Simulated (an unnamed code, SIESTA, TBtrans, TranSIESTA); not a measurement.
# Green-function transport: two Al(100) faces with their outer planes 4.4 Å apart, part 2 of 4

A study of how the conductance of two Al(100) faces with their outer planes 4.4 Å apart changes with the level of theory. The current runs along the third cell vector; the first and last atoms are layers of the leads.

SIESTA 5.4.2, TranSIESTA 5.4.2, TBtrans 5.4.2 and the unnamed code; PBE, numerical atomic orbitals (DZP), PseudoDojo norm-conserving files converted to PSML; other levels are named step by step (the session's first sound run).

So far. Step 2 (Bulk run of the lead): SIESTA lists orbital radii in bohr. The longest on the lead's atoms, 7.97 bohr, is 4.22 Å, so two such orbitals overlap up to 8.43 Å; the nearest atoms of layers two apart are 10.30 Å apart. The projectors of the pseudopotentials let the Hamiltonian reach a little farther than the overlap. Step 3 (Self-consistent junction, 0 V, case PBE, DZP): The open region is not held to a fixed charge; it ends 3.1e-4 electron under neutrality, which is small.

## Step 4: T(E) at 0 V, case PBE, DZP

This step: PBE, numerical atomic orbitals (DZP), PseudoDojo norm-conserving files converted to PSML; open system by non-equilibrium Green functions (TBtrans 5.4.2).

T(E) comes from the Green function of the saved Hamiltonian with both leads attached, energy by energy.

The input, TBT.fdf:

```
TS.Voltage 0 eV
%block TBT.k
  18 0 0 0.0
  0 18 0 0.0
  0 0 1 0.0
%endblock TBT.k
%block TBT.Contour.line
  from -1.02 eV to 1.02 eV
  delta 0.04 eV
  method mid-rule
%endblock TBT.Contour.line
TBT.T.Bulk true
TBT.DOS.Gf true
TBT.T.Eig 0
TBT.Elecs.Eta 0.0001 eV
%include DEV.fdf
```

The run is started by

```
$ OMP_NUM_THREADS=1 mpirun -n 4 tbtrans TBT.fdf > dzp.tbt0.out
```

Numbers of over 12 decimals in the logs are rounded to 6 here.

What it wrote:

```text
[set-up: chosen lines alone; mixer, timer, moment and ruler lines and repeats of a warning are left out throughout]
                           *  WELCOME TO TBtrans  *
reinit: Reading from file TBT.fdf
reinit: System Label: DEV
tbt: Number of transport k-points = 164
tbt: Electronic temperature (reference)             =  300.0000 K
tbt: No applied bias
tbt:           >> Electrodes <<
tbt: >> Left
tbt:   Chemical shift                               =    0.000000 eV
tbt:   Electronic temperature                       =  300.000000 K
tbt:   Electrode self-energy imaginary Eta          =  0.1000E-03 eV
tbt: >> Right
tbt:   Chemical shift                               =    0.000000 eV
tbt:   Electronic temperature                       =  300.000000 K
tbt:   Electrode self-energy imaginary Eta          =  0.1000E-03 eV
ts:              >> TBtrans contour <<
 Left principal cell is perfect!
 Right principal cell is perfect!
Region (4): [A]-device
  [ 5 -- 8 ]
  [ 1 -- 4 ]
  [ 5 -- 7 ]
  [ 9 -- 12 ]
  [ 6 -- 8 ]
Region (3): [TRI] device region
tbt: Estimated file size of DEV.TBT.nc: 5.082 MB
[...]
Currents (ensure entire Fermi function window):
Left -> Right, V [V] / I [A]:  0.00000     V /  0.00000     A
Left -> Right, V [V] / P [W]:  0.00000     V /  0.00000     W
```

Hardware: 4 MPI ranks of Arm Neoverse V2, shared host.

This step gave:

- transmission at the Fermi level: 0.1009
- open channels of the lead: 1.682
- conductance: 0.1029 G₀
- conductance per area: 9.77e13 S/m²

One spin. Table of transmission by energy, zero at the Fermi level:

energy (eV), transmission and a bar from the least value:
```
   -1.000      0.082 #######
   -0.920      0.048 
   -0.800      0.057 ##
   -0.720      0.061 ###
   -0.600      0.090 #########
   -0.520      0.067 ####
   -0.440      0.086 ########
   -0.320      0.080 #######
   -0.240      0.071 #####
   -0.160      0.095 ##########
   -0.040      0.090 #########
    0.000      0.101 ###########
    0.040      0.116 ##############
    0.160      0.134 ##################
    0.240      0.132 #################
    0.320      0.148 #####################
    0.440      0.129 #################
    0.480      0.169 #########################
    0.520      0.135 ##################
    0.600      0.128 #################
    0.720      0.148 #####################
    0.800      0.168 #########################
    0.840      0.193 ##############################
    0.920      0.165 ########################
    1.000      0.186 #############################
```

At the mean Fermi level; k in fractions of b1, b2. Transmission by k, the first 40 of 164 rows:

| k1 | k2 | weight | t |
| --- | --- | --- | --- |
| -0.4444 | 0 | 0.006173 | 0.1351 |
| -0.3889 | 0 | 0.006173 | 0.5808 |
| -0.3333 | 0 | 0.006173 | 0.003896 |
| -0.2778 | 0 | 0.006173 | 0.04303 |
| -0.2222 | 0 | 0.006173 | 0.1218 |
| -0.1667 | 0 | 0.006173 | 0.2269 |
| -0.1111 | 0 | 0.006173 | 0.27 |
| -0.05556 | 0 | 0.006173 | 0.3013 |
| 0 | 0 | 0.003086 | 0.3121 |
| 0.5 | 0 | 0.003086 | 0.1124 |
| -0.4444 | 0.05556 | 0.006173 | 0.1327 |
| -0.3889 | 0.05556 | 0.006173 | 0.2269 |
| -0.3333 | 0.05556 | 0.006173 | 0.003623 |
| -0.2778 | 0.05556 | 0.006173 | 0.03282 |
| -0.2222 | 0.05556 | 0.006173 | 0.1124 |
| -0.1667 | 0.05556 | 0.006173 | 0.2165 |
| -0.1111 | 0.05556 | 0.006173 | 0.2595 |
| -0.05556 | 0.05556 | 0.006173 | 0.2905 |
| 0 | 0.05556 | 0.006173 | 0.3013 |
| 0.05556 | 0.05556 | 0.006173 | 0.2905 |
| 0.1111 | 0.05556 | 0.006173 | 0.2595 |
| 0.1667 | 0.05556 | 0.006173 | 0.2165 |
| 0.2222 | 0.05556 | 0.006173 | 0.1124 |
| 0.2778 | 0.05556 | 0.006173 | 0.03282 |
| 0.3333 | 0.05556 | 0.006173 | 0.003623 |
| 0.3889 | 0.05556 | 0.006173 | 0.2269 |
| 0.4444 | 0.05556 | 0.006173 | 0.1327 |
| 0.5 | 0.05556 | 0.006173 | 0.1082 |
| -0.4444 | 0.1111 | 0.006173 | 0.1213 |
| -0.3889 | 0.1111 | 0.006173 | 0.1046 |
| -0.3333 | 0.1111 | 0.006173 | 0.002644 |
| -0.2778 | 0.1111 | 0.006173 | 6.97e-4 |
| -0.2222 | 0.1111 | 0.006173 | 0.08485 |
| -0.1667 | 0.1111 | 0.006173 | 0.1864 |
| -0.1111 | 0.1111 | 0.006173 | 0.2292 |
| -0.05556 | 0.1111 | 0.006173 | 0.2595 |
| 0 | 0.1111 | 0.006173 | 0.27 |
| 0.05556 | 0.1111 | 0.006173 | 0.2595 |
| 0.1111 | 0.1111 | 0.006173 | 0.2292 |
| 0.1667 | 0.1111 | 0.006173 | 0.1864 |

Mulliken DOS an atom, one spin over height of the atomic layer and energy from the Fermi level.

Ten even steps from '_' (0.13 states/eV) to '@' (2.83 states/eV), each cell a mean:
```
________
________
________
________
________
________
________
________
________
________
________
________
________
________
________
..::::..
________
________
________
________
________
++@@@@++
```
Columns: height of the atomic layer (Å) from 9.09 to 17.5 (not evenly spaced); rows upwards: energy from the Fermi level (eV) from -1 to 1.

One spin. The open channels of the lead by energy, zero at the Fermi level:

| energy (eV) | open channels of the lead |
| --- | --- |
| -1.000 | 1.55 |
| -0.960 | 1.58 |
| -0.880 | 1.56 |
| -0.840 | 1.56 |
| -0.800 | 1.56 |
| -0.720 | 1.56 |
| -0.680 | 1.53 |
| -0.640 | 1.53 |
| -0.560 | 1.53 |
| -0.520 | 1.56 |
| -0.440 | 1.55 |
| -0.400 | 1.48 |
| -0.360 | 1.51 |
| -0.280 | 1.51 |
| -0.240 | 1.51 |
| -0.200 | 1.55 |
| -0.120 | 1.53 |
| -0.080 | 1.58 |
| -0.040 | 1.71 |
| 0.000 | 1.68 |
| 0.040 | 1.71 |
| 0.080 | 1.71 |
| 0.120 | 1.68 |
| 0.200 | 1.75 |
| 0.240 | 1.80 |
| 0.280 | 1.80 |
| 0.360 | 1.64 |
| 0.400 | 1.68 |
| 0.440 | 1.70 |
| 0.520 | 1.68 |
| 0.560 | 1.68 |
| 0.640 | 1.75 |
| 0.680 | 1.75 |
| 0.720 | 1.75 |
| 0.800 | 1.73 |
| 0.840 | 1.77 |
| 0.880 | 1.80 |
| 0.960 | 1.89 |
| 1.000 | 1.86 |

One spin; device region. Density of states, device against energy, zero at the Fermi level; read off at these points:

energy (eV), density of states, device (states/eV) and a bar:
```
   -1.000       19.6 ##############################
   -0.920        0.6 
   -0.800        0.7 
   -0.720        0.6 
   -0.600        0.9 
   -0.520        0.6 
   -0.440        0.9 
   -0.400        5.3 #######
   -0.320        0.8 
   -0.240        0.7 
   -0.160        0.9 
   -0.040        1.0 #
    0.000        0.8 
    0.040        0.8 
    0.160        1.0 #
    0.240        0.9 
    0.320        1.6 #
    0.440        0.9 
    0.520        0.8 
    0.600        0.7 
    0.720        0.8 
    0.800        0.9 
    0.920        0.9 
    1.000        0.9
```

The conductance is 0.103 G0. By hand: With G0 = 2e²/h = 77.48 µS, G = 0.103 × 77.48 µS = 7.98 µS, a resistance of 125 kΩ a cell. Per area that is a resistance of 0.0102 Ω µm², or 9.61 fΩ m² once the contact resistance of the lead's 1.684 channels (thermal mean) is taken off.

## Step 5: The same cell by plane waves

This step: PBE, plane waves with PAW; transmission by layers (unnamed code).

Plane waves have no basis tied to the atoms, so this run checks the orbital bases from outside. It uses PAW potentials and a periodic cell whose end atoms stand for the leads. Level: PBE, plane waves with PAW; transmission by layers.

The input, input.yaml:

```yaml
crystal:
  lattice:
    - [2.856711396, 0.0, 0.0]
    - [0.0, 2.856711396, 0.0]
    - [0.0, 0.0, 26.62]
  atoms:
    - { symbol: Al, position: [0.0, 0.0, 0.0379413974] }
    - { symbol: Al, position: [0.5, 0.5, 0.1138241923] }
    - { symbol: Al, position: [0.0, 0.0, 0.1897069872] }
    - { symbol: Al, position: [0.5, 0.5, 0.2655897821] }
    - { symbol: Al, position: [0.0, 0.0, 0.341472577] }
    - { symbol: Al, position: [0.5, 0.5, 0.4173553719] }
    - { symbol: Al, position: [0.0, 0.0, 0.5826446281] }
    - { symbol: Al, position: [0.5, 0.5, 0.658527423] }
    - { symbol: Al, position: [0.0, 0.0, 0.7344102179] }
    - { symbol: Al, position: [0.5, 0.5, 0.8102930128] }
    - { symbol: Al, position: [0.0, 0.0, 0.8861758077] }
    - { symbol: Al, position: [0.5, 0.5, 0.9620586026] }
kpoints:
  mp_grid: { grid: [10, 10, 1] }
hamiltonian:
  xc: pbe
scf:
  occupations: { method: fermi_dirac, width: 0.05 }
output:
  transmission: { leads: [[0, 2]], e_range: [-1.0, 1.0], de: 0.04, kmesh: [18, 18] }
  write_potential: true
  write_density: true
  volumetric_format: npy
```

The run is started by

```
$ dft run input.yaml --threads 4 --pin off --max-ram 7168MiB --backend cpu --events-out ev --progress --plain --runs-dir out
```

What it wrote:

```text
Engine: dft, aarch64-unknown-linux-gnu
Pseudopotentials: kind: paw
Pseudopotential: Al, paw, valence charge 3, recommended cutoff 420 eV (normal), Al.paw
Functional definition: PBE
  parameter kappa = 0.804
  parameter beta = 0.066725
  exchange = pbe_x(kappa = kappa, mu = beta*pi^2/3)
  correlation = pbe_c(beta = beta)
Crystal: 12 atoms, lattice volume = 217.240 Å³
Basis set: ecut = 420 eV, 4269 PW (Γ)
Bands: 30, of which v1, the nominal top of the filled ones, is band 18 counted from 1 (17 counted from 0)
Symmetry: 16 space group operations
Space group: P4/nmm (ITA 129), of the structure as read, at distance tolerance 6.0e-5 Å
k-points: 21 of 100
Non-local potential: Al, projectors of the file, l = 0: 2, l = 1: 2, l = 2: 1
PAW form: soft (Blöchl's): semilocal exchange-correlation on the pseudo side does not see the compensation charge
PAW one-centre angular grid: Al, 110 points (default); XC on 64 Gauss nodes
Initial density: superposition of atomic densities (neutral atoms: chi_scale 0, normalization atom), corrected by the library's trained network
Initial wavefunctions: pseudopotential atomic-orbital guess
Functional: x = pbe(κ = 0.804, μ = 0.219515), c = pbe(β = 0.066725)
SCF iter   1: F=—  HF=-6449.070579 eV  |F-HF|=—  |Δ(HF+E_count)|=         —  Δρ=1.30e-3  dr2=8.24e-2  ethr=1.77e-3  ⟨swp⟩=7.6  Hψ=3536  notcnv=0  defer=19
preconditioner: auto → Kerker (q_TF=auto, 2.022 Å⁻¹)  [metal: Δε(μ)=0.028 eV  Ē_g=6.836 eV  σ=0.050 eV  W_gap=0.14  n_scr=16 (ndim 8)  ℏωp=15.1 eV  f_vac=0.000  D(μ)=6.30/eV (n_scr^D=38)]
SCF iter   2: F=—  HF=-6449.070169 eV  |F-HF|=—  |Δ(HF+E_count)|=   4.09e-4  Δρ=7.82e-4  dr2=1.25e-2  ethr=2.29e-4  ⟨swp⟩=1.5  Hψ=814  notcnv=0  defer=28
SCF iter   3: F=—  HF=-6449.069612 eV  |F-HF|=—  |Δ(HF+E_count)|=   5.58e-4  Δρ=1.84e-4  dr2=6.48e-4  ethr=3.48e-5  ⟨swp⟩=1.6  Hψ=658  notcnv=0  defer=28
SCF iter   4: F=—  HF=-6449.069566 eV  |F-HF|=—  |Δ(HF+E_count)|=   4.58e-5  Δρ=6.31e-5  dr2=2.60e-4  ethr=1.80e-6  ⟨swp⟩=2.1  Hψ=793  notcnv=0  defer=28
SCF iter   5: F=—  HF=-6449.069563 eV  |F-HF|=—  |Δ(HF+E_count)|=   2.85e-6  Δρ=2.53e-5  dr2=2.33e-5  ethr=7.24e-7  ⟨swp⟩=1.0  Hψ=564  notcnv=0  defer=28
SCF iter   6: F=—  HF=-6449.069560 eV  |F-HF|=—  |Δ(HF+E_count)|=   3.27e-6  Δρ=9.67e-6  dr2=1.14e-6  ethr=6.47e-8  ⟨swp⟩=1.7  Hψ=660  notcnv=0  defer=29
SCF iter   7: F=-6449.069560 eV  HF=-6449.069560 eV  |F-HF|=1.15e-8  |Δ(HF+E_count)|=   5.62e-7  Δρ=2.26e-6  dr2=4.08e-8  ethr=2.78e-10  ⟨swp⟩=8.4  Hψ=2531  notcnv=0
SCF 1 converged in 7 iterations: F = -6449.069560 eV  dr2 = 4.08e-8
  greatest PAW one-centre occupation: 0.477 electrons in one spin orbital (limit 2), on the Al atom at site 6 (counted from 0), in its partial waves of l = 0
transmission: 186 of 1815 steps passed
transmission: 363 of 1815 steps passed
[...]
transmission: 1815 of 1815 steps passed
SCF converged after 7 iterations
Free energy (F): -6449.069560 eV
Harris-Foulkes:  -6449.069560 eV  (|F-HF|=1.15e-8)
Internal energy: -6449.018891 eV  (E = F + TS)
E sigma→0 (E₀):  -6449.044225 eV
Entropy (-TS):   -0.050669 eV (-4.222 meV/atom)
Fermi energy:    6.968799 eV
--- Per-component energies (eV) ---
  E_band       = 93.057496
  E_kinetic    = 268.330600
  E_local      = -392.140321  (includes V_loc(G=0)·N_el)
  E_nonlocal   = 124.565776
  E_hartree    = 239.925969
  E_xc         = -474.019502
  E_vxc        = -343.752329  (∫ρ·V_xc dr)
  E_paw        = -5607.861480  (= ΣΔE_a)
  E_vpaw       = -43.795847  (= ΣTr[D̂ρ^β])
  E_aug_tail   = -0.000026  (compensation charges beyond the density's cutoff)
  E_ewald      = -607.819907
  E_smearing   = -0.050669  (= −TS)
  E_closure    = -0.000000  (closes the sum)
  Σ components = -6449.069560   (vs F -6449.069560, Δ=0.00e0)
--- Band table (eV; the first three rows and the last of 21) ---
  k-point 0: bands = [... 14 lower, 7.3772, 9.5667, 10.0724, 12.1779, 12.3388, 12.5499, 12.5499, 12.6168, ... 8 higher]
  k-point 1: bands = [... 14 lower, 7.5419, 9.6645, 9.7192, 9.8655, 10.1822, 10.1859, 10.5771, 10.9833, ... 8 higher]
  k-point 2: bands = [... 14 lower, 7.0746, 7.3404, 7.3795, 7.7706, 8.1280, 8.2703, 8.8836, 9.5474, ... 8 higher]
  k-point 20: bands = [... 14 lower, 5.7835, 5.7835, 5.9205, 5.9205, 6.1882, 6.1882, 6.5887, 6.5887, ... 8 higher]
--- Transmission ---
  basis      : 69 plane waves across, 33 finite elements along
  points     : 55, standing for a mesh of 18 x 18
  energies   : 51 from -1.000000 to 1.000000 eV about the Fermi level, 0.040000 eV apart; the leads are filled to 0.000000 eV, and channels, transmission and decay are at 0.000000 eV
  crystal 0  : Al2, at the sites [0, 2], period 4.0400 Å, over 24.24 Å; its Hamiltonian steps by up to 48.0 meV: too much for a lead, lay more layers or, if its atoms are ordered, name the step of that order
    offset         : up to 0.0000 Å between an atom of the period and one for which it stands
    channels       : 1.706790e0 a spin
    conductance    : none, the energies end too early or step too widely for 300 K: set another output.transmission.e_range or a lower de, or, where they end at an eighth of basis.ecutwfc, a higher one
    slowest decay  : 0.0341 /Å at (0.5000, 0.4444)
  junction   : crystal 0 to crystal 0, 0.70 to 23.28 Å
    transmission   : 1.170084e-1 a spin
    conductance    : none, the energies end too early or step too widely for 300 K: set another output.transmission.e_range or a lower de, or, where they end at an eighth of basis.ecutwfc, a higher one
```

It took 39 s on 4 threads; peak memory 0.52 GiB.

The column dr2 measures how far the density is from self-consistency, as an energy; F and HF (Harris–Foulkes) agree once it is small.

Numbers from this step:

* free energy: -6449.0696 eV
* transmission at the Fermi level: 0.1170

One spin. The transmission by energy, zero at the Fermi level:

| energy (eV) | transmission |
| --- | --- |
| -1.000 | 0.0759 |
| -0.920 | 0.0519 |
| -0.800 | 0.0601 |
| -0.720 | 0.0657 |
| -0.600 | 0.0763 |
| -0.520 | 0.0714 |
| -0.440 | 0.0759 |
| -0.320 | 0.0936 |
| -0.240 | 0.0795 |
| -0.160 | 0.0971 |
| -0.040 | 0.102 |
| 0.000 | 0.117 |
| 0.040 | 0.129 |
| 0.080 | 0.136 |
| 0.160 | 0.120 |
| 0.240 | 0.119 |
| 0.320 | 0.123 |
| 0.440 | 0.157 |
| 0.520 | 0.129 |
| 0.600 | 0.149 |
| 0.680 | 0.173 |
| 0.720 | 0.155 |
| 0.800 | 0.199 |
| 0.920 | 0.169 |
| 0.960 | 0.195 |
| 1.000 | 0.174 |

One spin. Open channels of the lead against energy, zero at the Fermi level:

| energy (eV) | open channels of the lead |
| --- | --- |
| -1.000 | 1.55 |
| -0.960 | 1.56 |
| -0.880 | 1.56 |
| -0.840 | 1.56 |
| -0.800 | 1.56 |
| -0.720 | 1.58 |
| -0.680 | 1.53 |
| -0.640 | 1.53 |
| -0.560 | 1.53 |
| -0.520 | 1.56 |
| -0.440 | 1.52 |
| -0.400 | 1.48 |
| -0.360 | 1.53 |
| -0.280 | 1.53 |
| -0.240 | 1.55 |
| -0.200 | 1.56 |
| -0.120 | 1.56 |
| -0.080 | 1.67 |
| -0.040 | 1.73 |
| 0.000 | 1.71 |
| 0.040 | 1.71 |
| 0.080 | 1.69 |
| 0.120 | 1.68 |
| 0.200 | 1.77 |
| 0.240 | 1.80 |
| 0.280 | 1.75 |
| 0.360 | 1.68 |
| 0.400 | 1.70 |
| 0.440 | 1.70 |
| 0.520 | 1.68 |
| 0.560 | 1.70 |
| 0.640 | 1.75 |
| 0.680 | 1.80 |
| 0.720 | 1.75 |
| 0.800 | 1.80 |
| 0.840 | 1.77 |
| 0.880 | 1.81 |
| 0.960 | 1.89 |
| 1.000 | 1.86 |

The transmission at the Fermi level is 0.117.

The transmission at the Fermi level comes to 0.117.

## Step 6: Self-consistent junction, 0 V, case basis SZP

This step: PBE, numerical atomic orbitals (SZP), PseudoDojo norm-conserving files converted to PSML; open system by non-equilibrium Green functions (TranSIESTA 5.4.2).

Changed here: basis SZP. A smaller basis is cheaper as a rule and a larger one more complete; the conductance shows what that is worth. The electrode was run again at this level first.

The input, DEV.fdf:

```
SystemLabel DEV
NumberOfAtoms 12
NumberOfSpecies 1
%block ChemicalSpeciesLabel
  1 13 Al
%endblock ChemicalSpeciesLabel
LatticeConstant 1.0 Ang
%block LatticeVectors
  2.856711 0.000000 0.000000
  0.000000 2.856711 0.000000
  0.000000 0.000000 26.620000
%endblock LatticeVectors
AtomicCoordinatesFormat Ang
%block AtomicCoordinatesAndAtomicSpecies
  0.000000 0.000000 1.010000 1
  1.428356 1.428356 3.030000 1
  0.000000 0.000000 5.050000 1
  1.428356 1.428356 7.070000 1
  0.000000 0.000000 9.090000 1
  1.428356 1.428356 11.110000 1
  0.000000 0.000000 15.510000 1
  1.428356 1.428356 17.530000 1
  0.000000 0.000000 19.550000 1
  1.428356 1.428356 21.570000 1
  0.000000 0.000000 23.590000 1
  1.428356 1.428356 25.610000 1
%endblock AtomicCoordinatesAndAtomicSpecies
XC.Functional GGA
XC.Authors PBE
PAO.BasisSize SZP
PAO.EnergyShift 0.01 Ry
PAO.SplitNorm 0.15
Mesh.Cutoff 250 Ry
ElectronicTemperature 300 K
Spin non-polarized
MaxSCFIterations 200
SCF.MustConverge true
SCF.DM.Tolerance 0.002
SCF.H.Tolerance 0.03 eV
TS.SCF.DM.Tolerance 0.0001
TS.SCF.H.Tolerance 2.205e-04 Ry
SCF.Mixer.Method Pulay
SCF.Mixer.Weight 0.05
SCF.Mixer.History 10
WriteMullikenPop 1
%block kgrid.MonkhorstPack
  10 0 0 0.0
  0 10 0 0.0
  0 0 2 0.0
%endblock kgrid.MonkhorstPack
%block TS.Elecs
  Left
  Right
%endblock TS.Elecs
%block TS.Elec.Left
  HS ELEC.TSHS
  DM-init bulk
  chemical-potential Left
  semi-inf-direction -A3
  electrode-position 1
  bulk true
  Eta 0.0001 eV
  Out-of-core true
  tbt.Out-of-core false
%endblock TS.Elec.Left
%block TS.Elec.Right
  HS ELEC.TSHS
  DM-init bulk
  chemical-potential Right
  semi-inf-direction +A3
  electrode-position end -1
  bulk true
  Eta 0.0001 eV
  Out-of-core true
  tbt.Out-of-core false
%endblock TS.Elec.Right
%block TS.ChemPots
  Left
  Right
%endblock TS.ChemPots
%block TS.ChemPot.Left
  mu V/2
  contour.eq
    begin
      C-Left
      T-Left
    end
%endblock TS.ChemPot.Left
%block TS.Contour.C-Left
  part circle
  from -30.0 eV + V/2 to -10 kT + V/2
  points 25
  method g-legendre
%endblock TS.Contour.C-Left
%block TS.Contour.T-Left
  part tail
  from prev to inf
  points 10
  method g-fermi
%endblock TS.Contour.T-Left
%block TS.ChemPot.Right
  mu -V/2
  contour.eq
    begin
      C-Right
      T-Right
    end
%endblock TS.ChemPot.Right
%block TS.Contour.C-Right
  part circle
  from -30.0 eV - V/2 to -10 kT - V/2
  points 25
  method g-legendre
%endblock TS.Contour.C-Right
%block TS.Contour.T-Right
  part tail
  from prev to inf
  points 10
  method g-fermi
%endblock TS.Contour.T-Right
TS.Elecs.Neglect.Principal true
TS.Contours.Eq.Pole 2.5 eV
%block TS.Contours.nEq
  neq
%endblock TS.Contours.nEq
%block TS.Contour.nEq.neq
  part line
  from -|V|/2 - 5 kT to |V|/2 + 5 kT
  delta 0.02 eV
  method mid-rule
%endblock TS.Contour.nEq.neq
Diag.ParallelOverK true
SaveElectrostaticPotential true
DM.UseSaveDM true
SolutionMethod transiesta
TS.Voltage 0 eV
TS.SCF.dQ.Converge false
TS.Contours.nEq.Eta 0.005 eV
```

The run is started by

```
$ OMP_NUM_THREADS=1 mpirun -n 4 siesta DEV.fdf > szp.scf0.out
```

What it wrote:

```text
[...]
initatomlists: Number of atoms, orbitals, and projectors:     12   108   216
siesta: k-grid: Number of k-points = 116
ts: Voltage                                         =    0.0000 Volts
Attempting to read DM, EDM from TSDE file... Failed...
Attempting to read DM from file... Failed...
InitMesh: MESH = 30 x 30 x 256 = 230400
[...]
iscf     Eharris(eV)        E_KS(eV)     FreeEng(eV)     dDmax    Ef(eV) dHmax(eV)
[...]
ts-scf:    9    -1016.263002    -1016.406547    -1016.406547  0.000809 -4.733110  0.070162
[...]
ts-scf:   11    -1016.487940    -1016.434802    -1016.434802  0.000293 -4.733110  0.002255
ts-q:    11.180    11.114     0.853    11.114     0.853  0.159E-03
ts-scf:   12    -1016.431612    -1016.433223    -1016.433223  0.000044 -4.733110  0.000730
[...]
SCF Convergence by DM+H criterion
max |DM_out - DM_in|         :     0.0000440502
max |H_out - H_in|      (eV) :     0.0007302764
     Q(TS) - Q(dev)          :     0.0001594740
SCF cycle converged after 12 iterations
Total charge                  [Q]  :     36.00016
Excess charge                [dQ]  :  1.59474E-04
siesta:         Total =    -751.643684
siesta:         Fermi =      -4.733110
Job completed
```

The open region is not held to a fixed charge; it ends 1.6e-4 electron over neutrality, which is small.

[end of part 2 of 4]

[Logs are printed without paths, hosts, clocks, repeated set-up lines and the standing remarks that a program may print on its own settings, such as how far it seeks lower states.]

[Hosts, paths, dates, database ids (printed as entryN), source tags and the programs' standing remarks are cut or masked in the printed files.]

[The hand estimate by Mott's formula is printed only where it lies within 25 % of the full integral.]
